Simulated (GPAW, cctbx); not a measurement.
## Ba3PbO: deformation density and structure factors from DFT

Question: by how much does bonding change the X-ray structure factors of Ba3PbO, how firmly does DFT give the change, and what does a routine refinement make of it?

The structure was built from the perovskite structure type, with a starting volume within about 10 % of a database entry's, and then relaxed; it need not be the stable form. All numbers below are calculated.

## Step 1: Relax the structure

The density hangs on the geometry, so cell and atoms are relaxed first, with the symmetry held. The cutoff is set higher than for the density because stress converges slowly with plane waves.

Settings: GPAW 26.7.0, PBE, 900 eV, 4×4×4 k-points, Fermi–Dirac width 0.1 eV, BFGS to 0.03 eV/Å.

```text
cell
1.0
     5.609697340    0.000000000    0.000000000
     0.000000000    5.609697340    0.000000000
     0.000000000    0.000000000    5.609697340
Pb O Ba
1 1 3
Direct
0.000000000 0.000000000 0.000000000
0.500000000 0.500000000 0.500000000
0.000000000 0.500000000 0.500000000
0.500000000 0.000000000 0.500000000
0.500000000 0.500000000 0.000000000
```

```console
$ OMP_NUM_THREADS=1 mpirun -n 4 gpaw python run.py > gpaw.log
```

```text
BFGS:    0      -21.413906        0.267816
BFGS:    1      -21.416879        0.252692
BFGS:    2      -21.439365        0.020386
cell  5.5342 5.5342 5.5342  90.00 90.00 90.00
volume 169.498 A^3, largest force 0.000 eV/A, largest stress 0.10 GPa
```

After 2 steps the volume has changed by -4.0 % and the energy by -0.025 eV; the largest stress left is 0.10 GPa. It took 32 s on 4 cores of Intel(R) Xeon(R) 6975P-C (Granite Rapids) (shared host), peak memory 1.2 GiB.

Relaxed structure: Pm-3m (no. 221), a = 5.5342 Å, b = 5.5342 Å, c = 5.5342 Å, α = 90.00°, β = 90.00°, γ = 90.00°.

```csv
atom,mult.,x,y,z
Pb1,1,0,0,0
Ba1,3,0,1/2,1/2
O1,1,1/2,1/2,1/2
```

## Step 2: The all-electron density

X-rays see the whole electron density, so the PAW density is rebuilt with its core regions. Subtracting spherical free atoms from the same code cancels the cores and leaves the deformation density Δρ, the part due to bonding.

Settings: PBE, 550 eV, 4×4×4 k-points, Fermi–Dirac width 0.1 eV; primitive cell of 5 atoms.

```console
$ OMP_NUM_THREADS=1 mpirun -n 4 gpaw python run.py > gpaw.log
```

```text
|iter:   1|       0s |  -23.480142 | +0.16 |       |
|iter:   2|       1s |  -22.907207 | -1.34 | -1.09 |
|iter:   3|       1s |  -21.338691 | -0.96 | -1.14 |
...
|iter:   9|       4s |  -21.233424c| -6.15 | -3.92 |
|iter:  10|       5s |  -21.233421c| -6.92 | -4.56c|
|iter:  11|       5s |  -21.233422c| -7.52c| -5.08c|
```

```text
grid (60, 60, 60)  electrons 258.000  moved by bonding 1.225 e
deformation density beyond 0.5 A of the nuclei: max 0.151, min -0.040 e/A^3
atom        x       y       z   Voronoi charge  moment
Pb1    0.0000  0.0000  0.0000     -0.333       0.00
Ba2    0.0000  0.5000  0.5000      0.261       0.00
Ba3    0.5000  0.0000  0.5000      0.261       0.00
Ba4    0.5000  0.5000  0.0000      0.261       0.00
O 5    0.5000  0.5000  0.5000     -0.451       0.00
mean inner potential of superposed free atoms 18.766 V
total magnetic moment 0.000 muB
```

Deformation density in a plane through the shortest contact of the Ba atom at the origin, in 0.01 e/Å³ (clipped at ±99); x from -1.6 to 4.4 Å, y from 2.4 down to -2.4 Å:

```text
  0   1   2   2   2   2   2   1   0  -1  -2  -3  -2  -1   0   1
 -1   0   0   1   1   1   0   0  -1  -2  -3  -3  -3  -2  -1   0
 -2  -2  -1   0   1   0  -1  -2  -2  -2  -2  -2  -2  -2  -2  -2
 -2  -2  -1   1   2   1  -1  -2  -2   0   1   2   1   0  -2  -2
  0  -1   0   1   0   1   0  -1   0   4   9  10   9   3   0  -1
  2   0   0  -3   .  -3   0   0   2   9  13   .  13   9   2   0
  3   0  -1   .   .   .  -2   0   2   9   .   .   .   9   2   0
  2   0   0  -3   .  -3   0   0   2   9  13   .  13   9   2   0
  0  -1   0   1   0   1   0  -1   0   4   9  10   9   3   0  -1
 -2  -2  -1   1   2   1  -1  -2  -2   0   1   2   1   0  -2  -2
 -2  -2  -1   0   1   0  -1  -2  -2  -2  -2  -2  -2  -2  -2  -2
 -1   0   0   1   1   1   0   0  -1  -2  -3  -3  -3  -2  -1   0
  0   1   2   2   2   2   2   1   0  -1  -2  -3  -2  -1   0   1
```

Atoms in or within 0.15 Å of the plane: Ba (0.0, 0.0), O (2.8, 0.0) Å. Dots mark points within about 0.45 Å of a nucleus; large values next to them are atomic features.

O gains most (-0.45 e) and Ba loses most (+0.26 e), as electronegativity suggests. Such charges fall far short of formal ones, since overlapping free atoms already put density on their neighbours. Along the shortest contact from the Ba atom at the map's origin, Ba–O at 2.77 Å, Δρ is +0.02 e/Å³ at the midpoint and highest, +0.15, 2.12 Å from Ba (points within 0.5 Å of a nucleus left out): little sits at the middle, as in a polar contact, whose build-up shifts to the more electronegative atom. Point values carry grid noise of about 0.01 e/Å³. The run needed 11 iterations, 9.5 s.

## Step 3: From the density to structure factors

The Fourier components of Δρ, added to those of the free atoms, give the static X-ray structure factors; the Mott–Bethe relation turns them into the Fourier components V of the potential that fast electrons feel.

```text
static structure factors of the conventional cell: F in electrons, V (Mott-Bethe) in volts
   h  k  l      d  |F| table  |F| free   |F| DFT   change   |V| free  |V| DFT  change %
   0  1  0  5.5342    19.178    19.034    18.855   -0.179     0.857    0.708    -17.3
   0  1  1  3.9133    32.992    32.851    33.351    0.500     0.476    0.269    -43.5
   1  1  1  3.1952   209.012   209.028   208.629   -0.399     9.103    9.213      1.2
   0  2  0  2.7671   214.597   214.535   214.869    0.334     9.000    8.930     -0.8
   0  2  1  2.4750    19.323    19.318    18.803   -0.515     0.218    0.133    -39.1
   1  2  1  2.2593    29.851    29.772    29.836    0.064     0.584    0.575     -1.5
   0  2  2  1.9566   193.153   193.216   193.169   -0.047     6.707    6.712      0.1
   1  2  2  1.8447    19.195    19.169    19.160   -0.009     0.108    0.107     -0.8
   0  3  0  1.8447    19.195    19.169    19.201    0.032     0.108    0.111      2.7
   0  3  1  1.7501    27.686    27.628    27.658    0.030     0.528    0.525     -0.5
   1  3  1  1.6686   173.471   173.557   173.438   -0.119     5.153    5.162      0.2
   2  2  2  1.5976   178.397   178.447   178.355   -0.092     5.491    5.497      0.1
   0  3  2  1.5349    18.818    18.795    18.854    0.060     0.051    0.054      7.5
   1  3  2  1.4791    25.944    25.916    25.933    0.017     0.478    0.477     -0.2
```

The largest X-ray change is -0.52 e on 021, 2.7 % of |F|. For electrons V goes as (Z − F)/g², so a change of F counts against Z − F, which is small at low angle and wherever the atoms' terms cancel: |V| of 011 moves by -43.5 % (0.48 to 0.27 V) against +1.5 % in |F|. The tabulated Hartree–Fock atoms differ from the free DFT atoms by up to 0.14 e, so the choice of reference atom matters too.

## Step 4: The functional ladder

The same geometry is run with other functionals, to see whether the bonding signal is larger than the spread between approximations. Free atoms are LDA for LDA and PBE otherwise; meta-GGAs and hybrids keep PBE cores. Any other changed setting is in the row's label.

```csv
run,ΔF 021 (e),ΔF 011 (e),ΔF 111 (e),q(O) (e),moved (e),time
PBE,-0.515,+0.500,-0.399,-0.451,1.225,9.5 s
LDA,-0.489,+0.495,-0.378,-0.444,1.186,8.6 s
r2SCAN,-0.560,+0.592,-0.455,-0.480,1.415,47 s
```

At the base's settings ΔF(021) spans -0.560 to -0.489 e, a spread of 14 % of the PBE value; over the three listed reflections the spread is at most 19 %, so sign and size hold across the functionals. Times are from shared hosts.

## Step 5: Refining ordinary atoms against data with bonding

Routine crystallography fits spherical atoms. To see the bias, intensities are simulated from tabulated atoms plus the DFT change ΔF, so that bonding alone can misfit (11066 reflections of the full sphere, merged to the counts below, to 0.4 Å, 1 % proportional noise plus counting noise, assumed isotropic U as listed, Δρ smeared by the mean U) and refined with cctbx over different ranges.

| range | data | R1 | GooF | U Pb1 (true 0.0026) | U Ba1 (true 0.003) | U O1 (true 0.0056) | largest shift (Å) | Δρ max, min (e/Å³) |
| --- | --- | --- | --- | --- | --- | --- | --- | --- |
| all data | 329 | 0.0024 | 0.99 | 0.0026 | 0.0030 | 0.0056 | 0.0000 | 0.34, -0.25 |
| low resolution, d > 0.84 | 50 | 0.0020 | 1.16 | 0.0026 | 0.0029 | 0.0056 | 0.0000 | 0.12, -0.11 |
| high order, d < 0.75 | 261 | 0.0026 | 0.95 | 0.0026 | 0.0030 | 0.0056 | 0.0000 | 0.24, -0.19 |
| occupancies free, d > 0.7 | 78 | 0.0020 | 1.05 | 0.0026 | 0.0030 | 0.0064 | 0.0000 | 0.12, -0.14 |

With all data GooF is 0.99, so at this noise the bonding hardly shows; the top residual peak lies 2.19 Å from Pb and 2.47 Å from Ba. No U is off by more than 3 s.u. at low resolution. Symmetry fixes every coordinate, so the shifts are zero by construction. With Pb1 held at 1 and the scale free, the other occupancies refine to Ba1 0.999(0.001) and O1 1.017(0.008), within three s.u. of full.

## Step 6: Answer

Bonding moves 1.23 e in the primitive cell of Ba3PbO and changes the structure factors of the conventional cell in the table above by at most 0.52 e (021, 2.7 %). The shortest bond, Ba–O, has Δρ = +0.02 e/Å³ at its midpoint, low for a shared bond; with the charge transfer this is a polar contact. At the base's settings ΔF(021) spans -0.560 to -0.489 e, a spread of 14 % of the PBE value; over the three listed reflections the spread is at most 19 %, so sign and size hold across the functionals. With all data GooF is 0.99, so at this noise the bonding hardly shows. Limits: static density, frozen cores, no spin–orbit coupling.

[Outputs are excerpts: Python notices, other lines and further rows are left out; steps that failed or that the build refused (PBEsol, TPSS) are not shown.]

[Logs are printed without paths, hosts, clocks, repeated set-up lines and the standing remarks that a program may print on its own settings, such as how far it seeks lower states.]
